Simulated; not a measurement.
# Y chain started as a zigzag: period, moment and channels by functional, part 2 of 4

Aim: how far do the period, the moment and the conductance of the Y chain started as a zigzag depend on the functional, the datasets and spin-orbit coupling, and at what cost?

DFT PBE, plane waves, PAW; relaxation of a chain's period (the session's first sound run).

So far. Step 2 (Relaxing the period, level PBE, cutoff 420 eV): The cell's length comes to 5.636 Å with an absolute moment of 3.70 μB a cell.

## 3. The perfect wire, level PBE, cutoff 420 eV

This step: DFT PBE, plane waves, PAW; channels and complex bands of a perfect chain.

At the relaxed period the Bloch states of the perfect chain are found at each energy: those that move forward count the open channels, and those that decay describe how a disturbance dies away inside the wire itself. An energy step of 0.035 eV is under the 0.039 eV that the program asks for its thermal average at 300 K.

File input.yaml:

```yaml
crystal:
  lattice:
    - [9.0, 0.0, 0.0]
    - [0.0, 7.5, 0.0]
    - [0.0, 0.0, 5.6359083641]
  atoms:
    - { symbol: "Y", position: [0.426494821, 0.5, 0.0], spin: 0.87 }
    - { symbol: "Y", position: [0.573505179, 0.5, 0.5], spin: 0.87 }
magnetization:
  spin_polarized: true
kpoints:
  mp_grid: { grid: [1, 1, 15] }
  band_path: { path: ["Γ", Z], npoints: 60 }
scf:
  occupations: { method: fermi_dirac, width: 0.05 }
hamiltonian:
  xc: pbe
output:
  transmission:
    e_range: [-2, 2]
    de: 0.035
    kmesh: [1, 1]
    reduced_basis: true
    leads: [[0, 0]]
  dos: { projected: true, e_range: [-6, 4] }
  write_potential: true
  write_density: true
  volumetric_format: npy
  elf: true
```

Started as:

```
$ dft run input.yaml --threads 4 --pin off --max-ram 8192MiB --backend cpu --events-out ev --progress --plain --runs-dir out
```

Numbers of over 12 decimals in the logs are rounded to 6 here.

Output:

```text
[...]
Crystal: 2 atoms, lattice volume = 380.424 Å³
Basis set: ecut = 420 eV, 7473 PW (Γ)
Bands: 16, of which v1, the nominal top of the filled ones, is band 11 counted from 1 (10 counted from 0)
Symmetry: 8 space group operations
[...]
k-points: 8 of 15
[...]
Starting moments: Σ|m| = 1.74 μB on 2 of 2 sites
[...]
SCF iter   1: F=—  HF=-7691.879115 eV  |F-HF|=—  |Δ(HF+E_count)|=         —  Δρ=1.06e-2 (↑1.06e-2 ↓7.38e-3)  dr2=3.64e0  dr2_m=3.71e-2  M=2.196 μB ∫|m|=2.196 μB  β_m=0.30  ethr=3.10e-3  ⟨swp⟩=6.1  Hψ=1286  notcnv=0
[...]
SCF iter  11: F=-7691.684503 eV  HF=-7691.684503 eV  |F-HF|=2.07e-9  |Δ(HF+E_count)|=   3.13e-8  Δρ=4.04e-7 (↑4.04e-7 ↓1.93e-7)  dr2=8.45e-10  dr2_m=1.91e-10  M=3.725 μB ∫|m|=3.725 μB  ethr=7.17e-11  ⟨swp⟩=1.6  Hψ=856  notcnv=0
SCF 1 converged in 11 iterations: F = -7691.684503 eV  dr2 = 8.45e-10
[...]
the search or the solves at the SCF's close seem to have found levels that the self-consistency loop had missed (the run counts 1). By its estimate they hold 3.60e-11 electrons. The energies and the density leave them out; if the run goes on with those levels, later outputs use occupations computed again with them
transmission: 14 of 84 steps passed
transmission: 21 of 84 steps passed
[...]
transmission: 84 of 84 steps passed
WARN: The input density's exchange-correlation potential varies sharply where the density is thin. Do not read a vacuum level from v_tot or v_xc, or from such a field of the output density. On a cell that repeats whose density bears no net charge and no dipole along the vacuum's axis use v_es (v_loc + v_h of the components); under efield.dipole_correction with no amplitude use v_es + v_field, which holds any external [...]
NSCF: frozen V_eff on 61 k-points
SCF converged after 11 iterations
Magnetization: 3.7249 μB (12.8625 up, 9.1375 down)
Absolute magnetization: 3.7250 μB (∫|ρ↑−ρ↓|, with the PAW one-centre terms)
[...]
Per-site moments (μB) at R_I (Å): [(0.875549, 1.284157), (0.875549, 1.284157)]
Free energy (F): -7691.684503 eV
[...]
Internal energy: -7691.662824 eV  (E = F + TS)
E sigma→0 (E₀):  -7691.673663 eV
Entropy (-TS):   -0.021679 eV (-10.839 meV/atom)
Fermi energy:    -0.559901 eV
[...]
--- Band table (eV; the first three rows and the last of 16) ---
  k-point 0 ↑: bands = [... 7 lower, -24.0837, -3.4363, -1.1696, -1.0456, -0.6741, -0.1389, -0.0713, 0.0117, ... 1 higher]
  k-point 1 ↑: bands = [... 7 lower, -24.0891, -3.4072, -1.1726, -1.0901, -0.6762, -0.1699, -0.0801, -0.0687, ... 1 higher]
  k-point 2 ↑: bands = [... 7 lower, -24.1051, -3.3206, -1.1951, -1.1785, -0.7047, -0.2551, -0.2496, -0.1289, ... 1 higher]
  k-point 7 ↓: bands = [... 7 lower, -23.5842, -1.0230, -0.7076, -0.3045, -0.2689, 0.1295, 0.2116, 0.8187, ... 1 higher]
--- Transmission ---
  basis      : 595 plane waves across, 7 finite elements along
  points     : 1, standing for a mesh of 1 x 1
  filling    : by the input's occupations and mesh, since the crystals that have channels conduct as metals do. If one of these is a semiconductor, that mesh has misplaced its level
  energies   : 115 from -2.000000 to 1.990000 eV about the Fermi level, 0.035000 eV apart; the leads are filled to 0.000000 eV, and channels, transmission and decay are at -0.005000 eV
  crystal 0  : Y2, at the sites [0, 0], period 5.6359 Å: whole cells are its period
    offset         : up to 0.0000 Å between an atom of the period and one for which it stands
    filled         : 8.9 meV over the level at which it is neutral
    channels       : 2.000000e0 up, 1.000000e0 down
    conductance    : 1.7289e14 S/m² at 300 K; may be off by some 0.0 % by where its bands' edges are placed, 0.2 % from the distance to neutral
```

The job ended after 3.8 min (4 threads of AMD EPYC 7R43, shared host; peak memory 0.72 GiB; 5.8 min of CPU time).

The column dr2 measures how far the density is from self-consistency, as an energy; F and HF (Harris–Foulkes) agree once it is small.

Numbers from this step:

* energy at zero smearing: -7691.6737 eV
* total moment: 3.725 μB
* absolute moment: 3.725 μB
* channels at the energy nearest the Fermi level, spin up: 2
* channels at the energy nearest the Fermi level, spin down: 1
* conductance of the lead as this run defines it: 1.506 G₀
* band gap: 0 eV

The open channels of the lead by energy, zero at the Fermi level:

```
energy (eV)  spin up  spin down
     -2.000        1          0
     -1.895        1          0
     -1.790        1          0
     -1.685        1          1
     -1.615        1          1
     -1.510        1          1
     -1.405        1          1
     -1.300        1          1
     -1.195        1          1
     -1.090        1          1
     -0.985        1          1
     -0.915        1          1
     -0.810        1          1
     -0.705        3          1
     -0.600        4          1
     -0.495        4          1
     -0.390        3          1
     -0.285        3          1
     -0.215        3          1
     -0.110        2          1
     -0.005        2          1
      0.100        2          1
      0.205        2          1
      0.310        4          3
      0.415        4          3
      0.485        3          3
      0.590        3          5
      0.695        3          3
      0.800        4          2
      0.905        4          2
      1.010        4          4
      1.115        2          3
      1.185        2          3
      1.290        2          3
      1.395        4          3
      1.500        5          2
      1.605        3          2
      1.710        0          3
      1.815        0          4
      1.885        0          4
```

Spin up; the slowest values at each energy, most degenerate partners merged, listed up to 1.5 1/Å. The Im kz of the slowest decaying states by energy, zero at the Fermi level:

```
energy (eV)  decay 1 (Å⁻¹)  decay 2 (Å⁻¹)  decay 3 (Å⁻¹)  decay 4 (Å⁻¹)
     -2.000          0.497          0.689          0.782          0.979
     -1.790          0.451          0.645          0.743          0.948
     -1.615          0.407          0.604          0.708          0.921
     -1.405          0.345          0.550          0.664          0.887
     -1.195          0.267          0.486          0.615          0.851
     -0.985          0.161          0.407          0.562          0.813
     -0.810         0.0637          0.317          0.512          0.780
     -0.600          0.113          0.442          0.738          0.832
     -0.390         0.0974          0.285          0.354          0.692
     -0.215          0.142          0.248          0.296          0.650
     -0.005          0.121          0.156          0.280          0.595
      0.205         0.0685          0.145          0.240          0.532
      0.415         0.0998          0.166          0.454          0.659
      0.590         0.0886          0.161          0.360          0.625
      0.800          0.224          0.247          0.583          0.586
      1.010          0.238          0.258          0.513          0.540
      1.185         0.0626          0.220          0.274          0.435
      1.395          0.207          0.282          0.462          0.829
      1.605          0.155          0.221          0.277          0.422
      1.815          0.154          0.161          0.229          0.267
```

Spin down; the slowest values at each energy, most degenerate partners merged, listed up to 1.5 1/Å. The Im kz of the slowest decaying states by energy, zero at the Fermi level:

```
energy (eV)  decay 1 (Å⁻¹)  decay 2 (Å⁻¹)  decay 3 (Å⁻¹)  decay 4 (Å⁻¹)
     -2.000          0.248          0.697          0.889          0.893
     -1.790          0.143          0.667          0.858          0.860
     -1.615          0.641          0.831          0.831          0.989
     -1.405          0.608          0.795          0.797          0.958
     -1.195          0.572          0.757          0.760          0.925
     -0.985          0.532          0.717          0.721          0.891
     -0.810          0.496          0.681          0.685          0.862
     -0.600          0.448          0.635          0.639          0.824
     -0.390          0.392          0.584          0.587          0.784
     -0.215          0.336          0.537          0.539          0.749
     -0.005          0.249          0.472          0.473          0.704
      0.205         0.0974          0.389          0.396          0.653
      0.415          0.270          0.293          0.597          0.691
      0.590          0.144          0.543          0.657          0.753
      0.800         0.0864         0.0889          0.170          0.464
      1.010          0.144          0.171          0.342          0.568
      1.185          0.114          0.140          0.230          0.527
      1.395         0.0797          0.126          0.242          0.476
      1.605         0.0584         0.0826          0.184          0.226
      1.815          0.190          0.255          0.327          0.375
```

The electronic bands at the labelled points (eV, zero at the Fermi level):

```
  point  up 12  up 13  up 14  up 15  down 9  down 10  down 11  down 12
      Γ  -0.11   0.42   0.49   0.57   -1.69     0.64     0.66     0.72
halfway  -0.37   0.08   0.08   0.29   -1.31     0.36     0.58     0.62
      Z  -0.77  -0.40  -0.40   0.79   -0.31    -0.31     0.27     0.27
```

Spin density in the ca plane at fractional y = 0.500, with atoms of Y within 0.2 Å of it.

Values in e/Å³, 24 rows by 16 columns, each cell a mean:
```
0.00 0.00 0.00 0.00 0.00 0.00 0.00 0.00 0.00 0.00 0.00 0.00 0.00 0.00 0.00 0.00
0.00 0.00 0.00 0.00 0.00 0.00 0.00 0.00 0.00 0.00 0.00 0.00 0.00 0.00 0.00 0.00
0.00 0.00 0.00 0.00 0.00 0.00 0.00 0.00 0.00 0.00 0.00 0.00 0.00 0.00 0.00 0.00
0.00 0.00 0.00 0.00 0.00 0.00 0.00 0.00 0.00 0.00 0.00 0.00 0.00 0.00 0.00 0.00
0.00 0.00 0.00 0.00 0.00 0.00 0.00 0.00 0.00 0.00 0.00 0.00 0.00 0.00 0.00 0.00
0.01 0.01 0.01 0.01 0.01 0.01 0.01 0.01 0.01 0.01 0.01 0.01 0.01 0.01 0.01 0.01
0.01 0.01 0.01 0.01 0.02 0.02 0.02 0.02 0.02 0.02 0.02 0.02 0.02 0.01 0.01 0.01
0.02 0.02 0.02 0.03 0.03 0.04 0.05 0.07 0.07 0.06 0.04 0.03 0.03 0.03 0.02 0.02
0.03 0.03 0.04 0.05 0.06 0.08 0.10 0.11 0.12 0.10 0.09 0.07 0.05 0.04 0.04 0.03
0.05 0.05 0.05 0.07 0.08 0.12 0.14 0.09 0.08 0.11 0.14 0.10 0.07 0.06 0.05 0.05
0.06 0.06 0.07 0.08 0.09 0.13 0.14 0.08 0.07 0.11 0.14 0.11 0.09 0.07 0.07 0.06
0.06 0.08 0.09 0.09 0.09 0.10 0.10 0.07 0.05 0.08 0.10 0.09 0.09 0.09 0.09 0.07
0.05 0.10 0.12 0.10 0.09 0.08 0.07 0.07 0.06 0.07 0.08 0.08 0.09 0.11 0.12 0.07
0.08 0.12 0.15 0.11 0.08 0.07 0.06 0.05 0.05 0.05 0.06 0.07 0.09 0.13 0.15 0.09
0.10 0.11 0.12 0.09 0.06 0.05 0.04 0.04 0.04 0.04 0.05 0.06 0.07 0.10 0.12 0.10
0.11 0.08 0.06 0.05 0.04 0.03 0.03 0.03 0.03 0.03 0.03 0.04 0.04 0.06 0.07 0.10
0.04 0.03 0.03 0.02 0.02 0.02 0.02 0.02 0.02 0.02 0.02 0.02 0.02 0.02 0.03 0.04
0.01 0.01 0.01 0.01 0.01 0.01 0.01 0.01 0.01 0.01 0.01 0.01 0.01 0.01 0.01 0.01
0.00 0.00 0.00 0.00 0.00 0.00 0.00 0.00 0.00 0.00 0.00 0.00 0.00 0.00 0.00 0.00
0.00 0.00 0.00 0.00 0.00 0.00 0.00 0.00 0.00 0.00 0.00 0.00 0.00 0.00 0.00 0.00
0.00 0.00 0.00 0.00 0.00 0.00 0.00 0.00 0.00 0.00 0.00 0.00 0.00 0.00 0.00 0.00
0.00 0.00 0.00 0.00 0.00 0.00 0.00 0.00 0.00 0.00 0.00 0.00 0.00 0.00 0.00 0.00
0.00 0.00 0.00 0.00 0.00 0.00 0.00 0.00 0.00 0.00 0.00 0.00 0.00 0.00 0.00 0.00
0.00 0.00 0.00 0.00 0.00 0.00 0.00 0.00 0.00 0.00 0.00 0.00 0.00 0.00 0.00 0.00
```
Columns run along c (5.6 Å), rows up along a (9.0 Å). Atoms in or near the plane, at fractional coordinates: Y at (0.00, 0.43), Y at (0.50, 0.57).

ELF in the ca plane at fractional y = 0.500, with atoms of Y within 0.2 Å of it. It is the smooth field of the valence electrons, not physical close to the nuclei.

Ten even steps from '_' (0.01) to '@' (0.84), each cell a mean:
```
________________________________
______________......____________
________......::::........______
....::::::::::::::::::::::::....
--------::::..........::--------
==++++==--..________..::==++++==
++****++--......::......==******
**####++::..==##%%**--..==**##**
==**##++--==%%@@@@@@##--==****++
::--==++--**@@%%**@@%%====++==::
--::::----++@@%%##@@%%------::--
@@##==::----##@@@@@@++::----++%%
%%@@##----::--++**==::----==@@@@
++@@%%==--==::::::::--==--**@@##
%%@@%%--==**++==--==**++--++@@@@
@@%%++::==**##**++**##++::--**@@
==--....==**##******##++::..::==
____..::==++**++++++**++--..____
__....::--====----======--::..__
....::::::::::::::::::::::::....
::::..........................::
......______________________....
________________________________
________________________________
```
Columns run along c (5.6 Å), rows up along a (9.0 Å). Atoms in or near the plane, at fractional coordinates: Y at (0.00, 0.43), Y at (0.50, 0.57).

Valence density in the ca plane at fractional y = 0.500, with atoms of Y within 0.2 Å of it. It is the smooth field of the valence electrons, not physical close to the nuclei.

Values in e/Å³, 24 rows by 16 columns, each cell a mean:
```
0.0 0.0 0.0 0.0 0.0 0.0 0.0 0.0 0.0 0.0 0.0 0.0 0.0 0.0 0.0 0.0
0.0 0.0 0.0 0.0 0.0 0.0 0.0 0.0 0.0 0.0 0.0 0.0 0.0 0.0 0.0 0.0
0.0 0.0 0.0 0.0 0.0 0.0 0.0 0.0 0.0 0.0 0.0 0.0 0.0 0.0 0.0 0.0
0.0 0.0 0.0 0.0 0.0 0.0 0.0 0.0 0.0 0.0 0.0 0.0 0.0 0.0 0.0 0.0
0.0 0.0 0.0 0.0 0.0 0.0 0.0 0.0 0.0 0.0 0.0 0.0 0.0 0.0 0.0 0.0
0.0 0.0 0.0 0.0 0.0 0.0 0.0 0.0 0.0 0.0 0.0 0.0 0.0 0.0 0.0 0.0
0.0 0.0 0.0 0.0 0.0 0.0 0.1 0.1 0.1 0.1 0.1 0.0 0.0 0.0 0.0 0.0
0.0 0.0 0.0 0.1 0.1 0.1 0.3 0.7 0.8 0.5 0.2 0.1 0.1 0.0 0.0 0.0
0.1 0.1 0.1 0.1 0.1 0.4 1.3 2.5 2.8 2.0 0.8 0.2 0.1 0.1 0.1 0.1
0.1 0.1 0.1 0.1 0.2 0.7 2.3 3.5 3.5 3.2 1.4 0.3 0.2 0.1 0.1 0.1
0.3 0.3 0.2 0.2 0.2 0.7 2.2 3.5 3.5 3.1 1.4 0.4 0.2 0.2 0.2 0.3
1.6 1.1 0.5 0.2 0.2 0.4 1.2 2.3 2.6 1.8 0.7 0.3 0.2 0.3 0.7 1.4
3.4 2.6 1.1 0.3 0.2 0.2 0.4 0.6 0.7 0.5 0.3 0.2 0.2 0.6 1.7 3.1
3.4 3.3 1.5 0.4 0.2 0.1 0.1 0.1 0.2 0.1 0.1 0.1 0.2 0.7 2.3 3.6
3.5 2.7 1.1 0.3 0.1 0.1 0.1 0.1 0.1 0.1 0.1 0.1 0.2 0.5 1.8 3.2
1.7 1.1 0.4 0.1 0.1 0.1 0.0 0.0 0.0 0.0 0.1 0.1 0.1 0.2 0.7 1.4
0.3 0.2 0.1 0.1 0.0 0.0 0.0 0.0 0.0 0.0 0.0 0.0 0.0 0.1 0.1 0.3
0.1 0.0 0.0 0.0 0.0 0.0 0.0 0.0 0.0 0.0 0.0 0.0 0.0 0.0 0.0 0.1
0.0 0.0 0.0 0.0 0.0 0.0 0.0 0.0 0.0 0.0 0.0 0.0 0.0 0.0 0.0 0.0
0.0 0.0 0.0 0.0 0.0 0.0 0.0 0.0 0.0 0.0 0.0 0.0 0.0 0.0 0.0 0.0
0.0 0.0 0.0 0.0 0.0 0.0 0.0 0.0 0.0 0.0 0.0 0.0 0.0 0.0 0.0 0.0
0.0 0.0 0.0 0.0 0.0 0.0 0.0 0.0 0.0 0.0 0.0 0.0 0.0 0.0 0.0 0.0
0.0 0.0 0.0 0.0 0.0 0.0 0.0 0.0 0.0 0.0 0.0 0.0 0.0 0.0 0.0 0.0
0.0 0.0 0.0 0.0 0.0 0.0 0.0 0.0 0.0 0.0 0.0 0.0 0.0 0.0 0.0 0.0
```
Columns run along c (5.6 Å), rows up along a (9.0 Å). Atoms in or near the plane, at fractional coordinates: Y at (0.00, 0.43), Y at (0.50, 0.57).

By hand: the program gives 1.7289 × 10^14 S/m² over the cell's cross-section of 67.50 Å² = 6.750 × 10^-19 m², so one cell conducts 1.167 × 10^-4 S. Divided by G0 = 2e²/h = 7.748 × 10^-5 S this is 1.51 G0, a resistance of 8.57 kΩ.

At the computed energy nearest the Fermi level there are 2 spin-up and 1 spin-down channels, and the thermal average gives 1.51 G₀.

## 4. The relaxed wire, cutoff 500 eV

This step: DFT r2SCAN, plane waves, PAW; relaxation of a chain's period.

The relaxation is repeated under another functional. r2SCAN also reads the kinetic-energy density; it often gives larger moments and wider gaps than PBE, at a higher cost. Against the first PBE run of this kind, the cutoff is 500 eV against 420.

File input.yaml:

```yaml
crystal:
  lattice:
    - [9.0, 0.0, 0.0]
    - [0.0, 7.5, 0.0]
    - [0.0, 0.0, 6.3748816204]
  atoms:
    - { symbol: "Y", position: [0.40584487, 0.5, 0.0], spin: 1.0 }
    - { symbol: "Y", position: [0.59415513, 0.5, 0.5], spin: 1.0 }
magnetization:
  spin_polarized: true
kpoints:
  mp_grid: { grid: [1, 1, 13] }
scf:
  occupations: { method: fermi_dirac, width: 0.05 }
hamiltonian:
  xc: r2scan
relax:
  cell: { fix: [a, b, alpha, beta, gamma] }
  max_steps: 60
```

Output:

```text
[...]
Crystal: 2 atoms, lattice volume = 430.305 Å³
Basis set: ecut = 500 eV, 10949 PW (Γ), exchange–correlation on 288×240×192 points (64 copies of the dense FFT grid, shifted against one another)
Bands: 16, of which v1, the nominal top of the filled ones, is band 11 counted from 1 (10 counted from 0)
Symmetry: 8 space group operations
[...]
-0.000000      -0.425934      -0.000000
        0.000000      -0.000000      -0.013500
  P = ⅓ Tr σ = -0.2356 GPa (-2.356 kbar)
--- Relaxed structure (7 steps of the walk, 6 accepted, 1 SCFs on fresh bases) ---
[...]
cell:  # Å, volume = 373.1182 Å³
    - [9.0, 0, 0]
    - [0, 7.5, 0]
    - [0, 0, 5.527677]
  atoms:
    - { symbol: Y, position: [0.426323, 0.5, 0] }
    - { symbol: Y, position: [0.573677, 0.5, 0.5] }
[key lines of the parts left out:]
SCF converged after 9 iterations
Magnetization: 4.0212 μB (13.0106 up, 8.9894 down)
Free energy (F): -7713.686490 eV
Fermi energy:    -0.596525 eV
```

The job ended after 5.8 min (4 threads; peak memory 1.6 GiB).

The steps of the relaxation:

```
step  energy less that of the first step (eV)  largest force component (eV/Å)  pressure (GPa)  volume (Å³)
   1                                   0.0000                          0.5648           -0.94       430.30
   2                                  -0.1899                          0.2907           -0.78       417.64
   3                                  -0.3508                          0.1198           -0.51       397.15
   4                                  -0.4297                          0.0618           -0.30       376.14
   5                                  -0.4264                          0.1482           -0.13       369.30
   6                                  -0.4319                          0.0190           -0.23       373.15
   7                                  -0.4320                          0.0076           -0.23       373.12
  8*                                  -0.4307                          0.0076           -0.24       373.12
```

Relaxation steps marked * repeat the geometry before them on a plane-wave basis chosen anew for their cell, so energy and pressure can jump there. Relaxation step 5 was tried and not accepted.

The run keeps the 8 symmetry operations that it works with, so distortions that break them were not tested.

```
cell as run  before  after   change
      c (Å)   6.375  5.528  -13.3 %
```

The atoms that moved most (Å, along periodic axes as changes of fractional coordinates times the final cell, across vacuum about the mean position):

```
atom      dx     dy     dz  length
  Y1   0.184  0.000  0.000   0.184
  Y2  -0.184  0.000  0.000   0.184
```

The relaxed structure:

```xyz
2
Lattice="9.0000 0.0000 0.0000 0.0000 7.5000 0.0000 0.0000 0.0000 5.5277" Properties=species:S:1:pos:R:3
Y     3.8369    3.7500    0.0000
Y     5.1631    3.7500    2.7638
```

The cell's length comes to 5.528 Å, -1.9 % against the first run, with an absolute moment of 4.05 μB a cell. That is -13 % against the start, more than a small adjustment.

The cell shrank by 13.3 % in its periodic edges. First to last step the energy falls by 0.431 eV, across changes of basis; the largest move, 0.18 Å, is that of Y1 and 1 other atom alike.

(Part 2 of 4 ends here.)

[Logs are printed without paths, hosts, clocks, repeated set-up lines and the standing remarks that a program may print on its own settings, such as how far it seeks lower states.]

[Hosts, paths, dates, database ids (printed as entryN), source tags and the programs' standing remarks are cut or masked in the printed files.]
